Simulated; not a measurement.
**InSe/InSe (GaSe type multilayer): the gap up the ladder of methods**

Aim: the gap of InSe/InSe (GaSe type multilayer) at several levels of theory on one structure, with the time that each takes.

Main program and level: unnamed code; density functionals, hybrids and G0W0, plane waves, PAW.

### 1. Starting point

The cell holds 8 atoms: 4 In and 4 Se. Cell: a = 3.954 Å, b = 3.954 Å, c = 50.300 Å, α = 90.0°, β = 90.0°, γ = 120.0°. Regions: layer 1 (InSe), 4 atoms (2 In and 2 Se); layer 2 (InSe), 4 atoms (2 In and 2 Se). Vacuum lies along c.

The structure was relaxed with PBEsol-D3(BJ). At the settings of the band run the largest force is still 0.06 eV/Å. The runs that relaxed it are not among those shown. The default PAW set here is soft_2. Its files were made with PBE. The Coulomb interaction is cut off across the vacuum.

### 2. PBEsol on the 6×6×1 mesh

Levels along a band path and on the mesh show where this functional puts the band edges.

This step: DFT, PBEsol, plane waves, PAW.

input.yaml reads:

```yaml
crystal:
  lattice:
    - [3.9535541565, 0.0, 0.0]
    - [-1.9767770782, 3.4238783348, 0.0]
    - [0.0, 0.0, 50.3]
  atoms:
    - { symbol: In, position: [0.3333333333, 0.6666666667, 0.4460873894] }
    - { symbol: In, position: [0.3333333333, 0.6666666667, 0.3913623869] }
    - { symbol: Se, position: [0.6666666667, 0.3333333333, 0.4718284051] }
    - { symbol: Se, position: [0.6666666667, 0.3333333333, 0.3655531428] }
    - { symbol: In, position: [0.6666666667, 0.3333333333, 0.6086376131] }
    - { symbol: In, position: [0.6666666667, 0.3333333333, 0.5539126106] }
    - { symbol: Se, position: [0.3333333333, 0.6666666667, 0.6344468572] }
    - { symbol: Se, position: [0.3333333333, 0.6666666667, 0.5281715949] }
  periodic: [true, true, false]
kpoints:
  mp_grid: { grid: [6, 6, 1] }
  band_path:
    path:
      - [0, 0, 0]
      - [0.5, 0, 0]
      - [0.3333333333333, 0.3333333333333, 0]
      - [0, 0, 0]
    npoints: 10
hamiltonian:
  xc: pbesol
scf:
  occupations: { method: fermi_dirac, width: 0.02 }
  n_extra_bands: 6
output:
  eigenvalues: true
  forces: true
  stress: true
  write_density: true
  write_potential: true
  elf: true
  volumetric_format: npy
```

Started as:

```bash
$ dft run input.yaml --threads 3 --pin off --max-ram 92160MiB --backend cuda --events-out ev --progress --plain --runs-dir out --devices 1 --max-vram 13GiB
```

Numbers of over 12 decimals in the logs are rounded to 6 here.

The log of the run:

```text
scf.n_extra_bands = 6 over 58 filled bands (N_el = 116.0): the run solves 64 bands
GPUs: using 1 of 1 available (devices: 1).
Engine: dft, x86_64-unknown-linux-gnu
Pseudopotentials: kind: paw
Pseudopotential: In, paw, valence charge 13, recommended cutoff 420 eV (normal), In.paw
Pseudopotential: Se, paw, valence charge 16, recommended cutoff 420 eV (normal), Se.paw
Functional definition: PBEsol
  exchange = pbesol_x
  correlation = pbesol_c
device memory: the entry about to start is reckoned to put 6.6 GiB on a device that reports 24.0 GiB free (of which the cap on the GPU budget leaves the run 13.0 GiB)
GPU FFT provider: cuFFT
GPU libraries: cuBLAS 13.8.2, cuFFT 12.4.0, cuSOLVER 12.3.4
Crystal: 8 atoms, lattice volume = 680.885 Å³
Basis set: ecut = 420 eV, 13465 PW (Γ), exchange–correlation on 54×54×720 points (8 copies of the dense FFT grid, shifted against one another)
Bands: 64, of which v1, the nominal top of the filled ones, is band 58 counted from 1 (57 counted from 0)
Symmetry: 12 space group operations
Space group: P-3m1 (ITA 164), of the structure as read, at distance tolerance 8.8e-5 Å
k-points: 7 of 36
Non-local potential: In, projectors of the file, l = 0: 2, l = 1: 2, l = 2: 2, l = 3: 2
Non-local potential: Se, projectors of the file, l = 0: 2, l = 1: 2, l = 2: 3, l = 3: 1
PAW form: soft (Blöchl's): semilocal exchange-correlation on the pseudo side does not see the compensation charge
PAW frozen core: In, regenerated for the run's functional, and the local potential with it (the file was generated under x = pbe(κ = 0.804, μ = 0.219515), c = pbe(β = 0.066725))
PAW frozen core: Se, regenerated for the run's functional, and the local potential with it (the file was generated under x = pbe(κ = 0.804, μ = 0.219515), c = pbe(β = 0.066725))
PAW one-centre angular grid: In, 590 points (default); XC on 64 Gauss nodes
PAW one-centre angular grid: Se, 590 points (default); XC on 64 Gauss nodes
Initial density: superposition of atomic densities (neutral atoms: chi_scale 0, normalization atom), corrected by the library's trained network
Initial wavefunctions: pseudopotential atomic-orbital guess
GPU buffer pool allocated for 262440 grid points (all kernels)
GPU transforms: local potential and band sums: pruned to the plane-wave sphere, on 25×27×360
Functional: x = pbesol(κ = 0.804, μ = 0.123457), c = pbesol(β = 0.046)
SCF iter   1: F=—  HF=-43802.251578 eV  |F-HF|=—  |Δ(HF+E_count)|=         —  Δρ=2.65e-3  dr2=1.91e-1  ethr=1.77e-3  ⟨swp⟩=10.3  Hψ=2301  notcnv=0
preconditioner: auto → Resta (q_TF=auto, 2.031 Å⁻¹)  ε∞=1.9  [insulator: Δε(μ)=1.246 eV  Ē_g=12.737 eV  σ=0.020 eV  W_gap=1.00  n_scr=110 (ndim 8)  ℏωp=12.4 eV  f_vac=0.666  D(μ)=0.00/eV (n_scr^D=0)  ε∞_Penn≈1.9  vacuum switching on, ρ_ref=1.2e-2 e/Å³]
SCF iter   2: F=—  HF=-43802.243843 eV  |F-HF|=—  |Δ(HF+E_count)|=   7.73e-3  Δρ=1.76e-3  dr2=2.41e-1  ethr=1.65e-4  ⟨swp⟩=3.9  Hψ=895  notcnv=0  defer=14
SCF iter   3: F=—  HF=-43802.219912 eV  |F-HF|=—  |Δ(HF+E_count)|=   2.39e-2  Δρ=7.14e-4  dr2=2.76e-2  ethr=1.65e-4  ⟨swp⟩=3.0  Hψ=538  notcnv=0  defer=14
SCF iter   4: F=—  HF=-43802.217176 eV  |F-HF|=—  |Δ(HF+E_count)|=   2.74e-3  Δρ=3.14e-4  dr2=1.03e-3  ethr=2.38e-5  ⟨swp⟩=2.7  Hψ=727  notcnv=0  defer=14
SCF iter   5: F=—  HF=-43802.217353 eV  |F-HF|=—  |Δ(HF+E_count)|=   1.76e-4  Δρ=1.51e-4  dr2=1.32e-4  ethr=8.86e-7  ⟨swp⟩=3.1  Hψ=836  notcnv=0  defer=14
SCF iter   6: F=—  HF=-43802.217294 eV  |F-HF|=—  |Δ(HF+E_count)|=   5.84e-5  Δρ=5.63e-5  dr2=3.36e-5  ethr=1.14e-7  ⟨swp⟩=2.4  Hψ=784  notcnv=0  defer=14
SCF iter   7: F=—  HF=-43802.217662 eV  |F-HF|=—  |Δ(HF+E_count)|=   3.67e-4  Δρ=1.51e-5  dr2=2.11e-6  ethr=2.90e-8  ⟨swp⟩=2.7  Hψ=786  notcnv=0  defer=14
SCF iter   8: F=—  HF=-43802.217662 eV  |F-HF|=—  |Δ(HF+E_count)|=   6.33e-8  Δρ=5.09e-6  dr2=2.43e-7  ethr=1.82e-9  ⟨swp⟩=3.0  Hψ=916  notcnv=0  defer=14
SCF iter   9: F=-43802.217662 eV  HF=-43802.217662 eV  |F-HF|=1.30e-8  |Δ(HF+E_count)|=   1.64e-8  Δρ=1.99e-6  dr2=3.19e-8  ethr=8.62e-11  ⟨swp⟩=22.4  Hψ=4659  notcnv=0
SCF 1 converged in 9 iterations: F = -43802.217662 eV  dr2 = 3.19e-8
  Residual-converged pass: ⟨swp⟩=1.3  Hψ=478  notcnv=0  max |occ|·‖R‖ = 6.8e-9 eV (tolerance 1.0e-8 eV)  dr2=3.19e-8  dr2_onsite=4.01e-9  max |Δocc| = 1.1e-22
[...]
device memory: the entry about to start is reckoned to put 4.7 GiB on a device that reports 24.0 GiB free (of which the cap on the GPU budget leaves the run 13.0 GiB)
NSCF: frozen V_eff on 31 k-points
WARN: The output density's exchange-correlation potential varies sharply where the density is thin. Do not read a vacuum level from v_tot or v_xc, or from such a field of the output density. On a cell that repeats whose density bears no net charge and no dipole along the vacuum's axis use v_es (v_loc + v_h of the components); under efield.dipole_correction with no amplitude use v_es + v_field, which holds any externa [...]
SCF converged after 9 iterations
Free energy (F): -43802.217662 eV
Harris-Foulkes:  -43802.217662 eV  (|F-HF|=1.30e-8)
Internal energy: -43802.217662 eV  (E = F + TS)
E sigma→0 (E₀):  -43802.217662 eV
Fermi energy:    -5.049738 eV
--- Per-component energies (eV) ---
  E_band       = -3277.183516
  E_kinetic    = 1449.151252
  E_local      = -663137.723583  (includes V_loc(G=0)·N_el)
  E_nonlocal   = -897.043146
  E_hartree    = 330220.467929
  E_xc         = -1267.099653
  E_vxc        = -791.677605  (∫ρ·V_xc dr)
  E_paw        = -23808.094320  (= ΣΔE_a)
  E_vpaw       = -340.763666  (= ΣTr[D̂ρ^β])
  E_aug_tail   = -0.002287  (compensation charges beyond the density's cutoff)
  E_ewald      = 313633.148734
  E_core_change = 4.977412  (= ΣΔE_core)
  E_smearing   = -0.000000  (= −TS)
  E_closure    = -0.000000  (closes the sum)
  Σ components = -43802.217662   (vs F -43802.217662, Δ=0.00e0)
--- Forces (eV/Å), atoms counted from 1 ---
  atom   1  In     0.00000000     0.00000000    -0.02740848
  atom   2  In    -0.00000000     0.00000000    -0.05123886
  atom   3  Se     0.00000000     0.00000000    -0.00620827
  atom   4  Se     0.00000000    -0.00000000    -0.06251565
  atom   5  In     0.00000000    -0.00000000     0.05123886
  atom   6  In     0.00000000    -0.00000000     0.02740848
  atom   7  Se     0.00000000     0.00000000     0.06251565
  atom   8  Se    -0.00000000     0.00000000     0.00620827
  max |Σ_I F_I| component: 3.38e-17 eV/Å
--- 2D stress c σ (N/m, compression-positive) ---
        2.413515      -0.000000       0.000000
       -0.000000       2.413515       0.000000
        0.000000       0.000000       0.000000
  P = ½ c Tr σ = 2.4135 N/m
--- Band table (eV; the first three rows and the last of 7) ---
  k-point 0: bands = [... 54 lower, -6.3326, -6.2537, -6.2537, -5.7351, -4.4542, -3.6807, -3.0232, -2.9686, ... 2 higher]
  k-point 1: bands = [... 54 lower, -6.6426, -6.5239, -6.2133, -5.6814, -3.3680, -3.0915, -2.5098, -2.2984, ... 2 higher]
  k-point 2: bands = [... 54 lower, -7.1606, -7.0069, -6.4644, -6.3232, -3.7352, -3.4262, -3.2965, -3.0898, ... 2 higher]
  k-point 6: bands = [... 54 lower, -7.4910, -7.4910, -6.9500, -6.9500, -3.7855, -3.3944, -2.7683, -2.7683, ... 2 higher]
```

The job ended after 9.1 s (1 × NVIDIA H100 80GB HBM3 (shared by 6 runs) with 3 threads of AMD EPYC 7R13 (Zen 3), shared host; peak memory 1.3 GiB).

The column dr2 measures how far the density is from self-consistency, as an energy; F and HF (Harris–Foulkes) agree once it is small.

Numbers from this step:

- filled bands: 58
- gap: 1.181 eV
- valence top at: k = (0.067, 0.067, 0.000)
- conduction bottom at: Γ
- least direct gap: 1.281 eV
- cell height: 50.3 Å
- thickness between outer atoms: 13.53 Å
- ionisation potential (top face): 5.636 eV
- electron affinity (top face): 4.454 eV

Over mesh and path the gap is 1.181 eV, from k = (0.067, 0.067, 0.000) to k = Γ. The least direct gap found is 1.281 eV, at k = Γ. On the 6×6×1 mesh alone the same run gives 1.227 eV, so that mesh misses an edge of PBEsol: 1.227 − 1.181 = +0.046 eV. The program's warnings for this run: xc potential rough in thin density.

### 3. PBEsol+SOC on the 6×6×1 mesh

This run has two-component orbitals with spin-orbit coupling.

This step: DFT, PBEsol with spin-orbit coupling, plane waves, PAW.

input.yaml, the sections that differ from step 2:

```yaml
kpoints:
  mp_grid: { grid: [6, 6, 1] }
  band_path:
    path:
      - [0.0, 0.0, 0.0]
      - [0.5, 0.0, 0.0]
      - [0.3333333333, 0.3333333333, 0.0]
      - [0.0666666667, 0.0666666667, 0.0]
    npoints: 1
scf:
  occupations: { method: fermi_dirac, width: 0.02 }
  n_extra_bands: 12
magnetization:
  noncollinear: true
  spin_orbit: true
output:
  eigenvalues: true
  forces: true
  stress: true
# crystal, hamiltonian: as in step 2
```

The log of the run:

```text
[...]
GPUs: using 1 of 1 available (devices: 1).
[...]
non-collinear run that drives no moment, with spin-orbit: no starting moment large enough to seed its density (crystal.atoms[].spin), no starting occupations that ask for one, no magnetisation constraint and no magnetic field, so the semilocal B_xc is pinned to zero
[...]
GPU FFT provider: cuFFT
GPU libraries: cuBLAS 13.8.2, cuFFT 12.4.0, cuSOLVER 12.3.4
Crystal: 8 atoms, lattice volume = 680.885 Å³
Basis set: ecut = 420 eV, 13465 PW (Γ), exchange–correlation on 54×54×720 points (8 copies of the dense FFT grid, shifted against one another)
Bands: 128, of which v1, the nominal top of the filled ones, is band 116 counted from 1 (115 counted from 0)
Symmetry: 12 space group operations + 12 with time reversal
[...]
k-points: 7 of 36
[...]
atom   4  Se     0.00000000    -0.00000000    -0.05829538
  atom   5  In     0.00000000     0.00000000     0.04549792
  atom   6  In     0.00000000    -0.00000000     0.03296018
  atom   7  Se    -0.00000000     0.00000000     0.05829538
  atom   8  Se    -0.00000000     0.00000000     0.01063281
  max |Σ_I F_I| component: 1.62e-17 eV/Å
--- 2D stress c σ (N/m, compression-positive) ---
        2.356327      -0.000000       0.000000
       -0.000000       2.356327       0.000000
        0.000000       0.000000       0.000000
  P = ½ c Tr σ = 2.3563 N/m
--- Band table (eV; the first three rows and the last of 7) ---
  k-point 0: bands = [... 112 lower, -6.1032, -6.1032, -5.6831, -5.6831, -4.4443, -4.4443, -3.6742, -3.6742, ... 8 higher]
  k-point 1: bands = [... 112 lower, -6.1769, -6.1769, -5.6588, -5.6588, -3.3590, -3.3590, -3.0859, -3.0859, ... 8 higher]
  k-point 2: bands = [... 112 lower, -6.4392, -6.4392, -6.3069, -6.3069, -3.7329, -3.7329, -3.4228, -3.4228, ... 8 higher]
  k-point 6: bands = [... 112 lower, -6.9952, -6.9952, -6.9036, -6.9036, -3.7792, -3.7792, -3.3871, -3.3871, ... 8 higher]
[key lines of the parts left out:]
SCF converged after 11 iterations
Magnetization: |M| = 0.0000 μB,  M = (+0.0000, +0.0000, +0.0000) μB
Free energy (F): -43810.362971 eV
Fermi energy:    -5.033168 eV
```

Run time: 15 s. Hardware: 1 × NVIDIA H100 80GB HBM3 (shared by 6 runs) with 3 threads; peak memory 1.4 GiB.

Numbers from this step:

| Quantity | Value |
| --- | --- |
| gap | 1.164 eV |
| valence top at | k = (0.067, 0.067, 0.000) |
| conduction bottom at | Γ |
| least direct gap | 1.239 eV |
| cell height | 50.3 Å |
| thickness between outer atoms | 13.53 Å |
| ionisation potential (top face) | 5.608 eV |
| electron affinity (top face) | 4.444 eV |

Over mesh and listed points the gap is 1.164 eV, from k = (0.067, 0.067, 0.000) to k = Γ. The least direct gap found is 1.239 eV, at k = Γ. On the 6×6×1 mesh alone the same run gives 1.215 eV, so that mesh misses an edge of PBEsol+SOC: 1.215 − 1.164 = +0.051 eV. PBEsol+SOC against PBEsol: 1.164 − 1.181 = −0.017 eV, with the same mesh, set of files (read in its fully relativistic form for the spin-orbit run) and cutoff, and both edges at the same k points. The spin-orbit run sees mesh and listed points alone, so its gap is an upper bound: the coupling can move an edge off these points, and the change over the zone, its sign included where it is small, is not known.

### 4. HSE06 on the 6×6×1 mesh

HSE06 mixes in a quarter of exact exchange at short range.

This step: DFT, HSE06, plane waves, PAW.

input.yaml: that of step 3 with these lines changed.

```diff
@@ -25,12 +25,7 @@
 hamiltonian:
-  xc: pbesol
+  xc: hse06
 scf:
-  occupations: { method: fermi_dirac, width: 0.02 }
-  n_extra_bands: 12
-magnetization:
-  noncollinear: true
-  spin_orbit: true
+  occupations: { method: fixed }
+  n_extra_bands: 6
 output:
   eigenvalues: true
-  forces: true
-  stress: true
```

The log of the run:

```text
[...]
GPUs: using 1 of 1 available (devices: 1).
[...]
davidson cushion auto → on  (no smearing: the cushion is to keep the highest requested band from converging to the state above it; pin scf.eigensolver.cushion to override)
[...]
GPU FFT provider: cuFFT
GPU libraries: cuBLAS 13.8.2, cuFFT 12.4.0, cuSOLVER 12.3.4
Crystal: 8 atoms, lattice volume = 680.885 Å³
Basis set: ecut = 420 eV, 13465 PW (Γ)
[...]
k-point 0: bands = [... 54 lower, -6.9246, -6.8411, -6.8411, -6.1843, -4.0957, -3.3499, -2.5943, -2.5458, ... 2 higher]
  k-point 1: bands = [... 54 lower, -7.2577, -7.1335, -6.7455, -6.1782, -2.9944, -2.7123, -2.1550, -1.9185, ... 2 higher]
  k-point 2: bands = [... 54 lower, -7.8198, -7.6581, -6.9974, -6.8639, -3.5107, -3.0999, -3.0112, -2.6916, ... 2 higher]
  k-point 6: bands = [... 54 lower, -8.1804, -8.1804, -7.5360, -7.5360, -3.6471, -3.2544, -2.3611, -2.3611, ... 2 higher]
  the weakly bound empty levels are not read free of the cell's end (exact_exchange)
[key lines of the parts left out:]
Free energy (F): -44293.750570 eV
Fermi energy:    -6.178158 eV
```

Run time: 1.9 min. Hardware: 1 × NVIDIA H100 80GB HBM3 (shared by 6 runs) with 3 threads; peak memory 2.5 GiB; 2.6 min of CPU time.

Numbers from this step:

```yaml
gap: 2.025 eV
valence_top_at: k = (0.067, 0.067, 0.000)
conduction_bottom_at: Γ
least_direct_gap: 2.089 eV
ionisation_potential_top_face: 6.120 eV
electron_affinity_top_face: 4.096 eV
exact_exchange_fraction: 0.25
```

Over mesh and listed points the gap is 2.025 eV, from k = (0.067, 0.067, 0.000) to k = Γ. The least direct gap found is 2.089 eV, at k = Γ. On the 6×6×1 mesh alone the same run gives 2.082 eV, so that mesh misses an edge of HSE06: 2.082 − 2.025 = +0.057 eV. HSE06 against PBEsol: 2.025 − 1.181 = +0.844 eV, with the same mesh, files and cutoff, and both edges at the same k points.

(Continued in part 2 of 2.)

[Paths, hosts, dates, memory and timing lines, banners, echoed tables and standing remarks are left out of the program output.]

[Logs are printed without paths, hosts, clocks, repeated set-up lines and the standing remarks that a program may print on its own settings, such as how far it seeks lower states.]

[Runs of the session that timed out or met a known fault of the program may be left out.]

[Cells called generated may have been cut or substituted from an entry of the Crystallography Open Database or the Materials Project.]

[Hosts, paths, dates, database ids (printed as entryN), source tags and the programs' standing remarks are cut or masked in the printed files.]
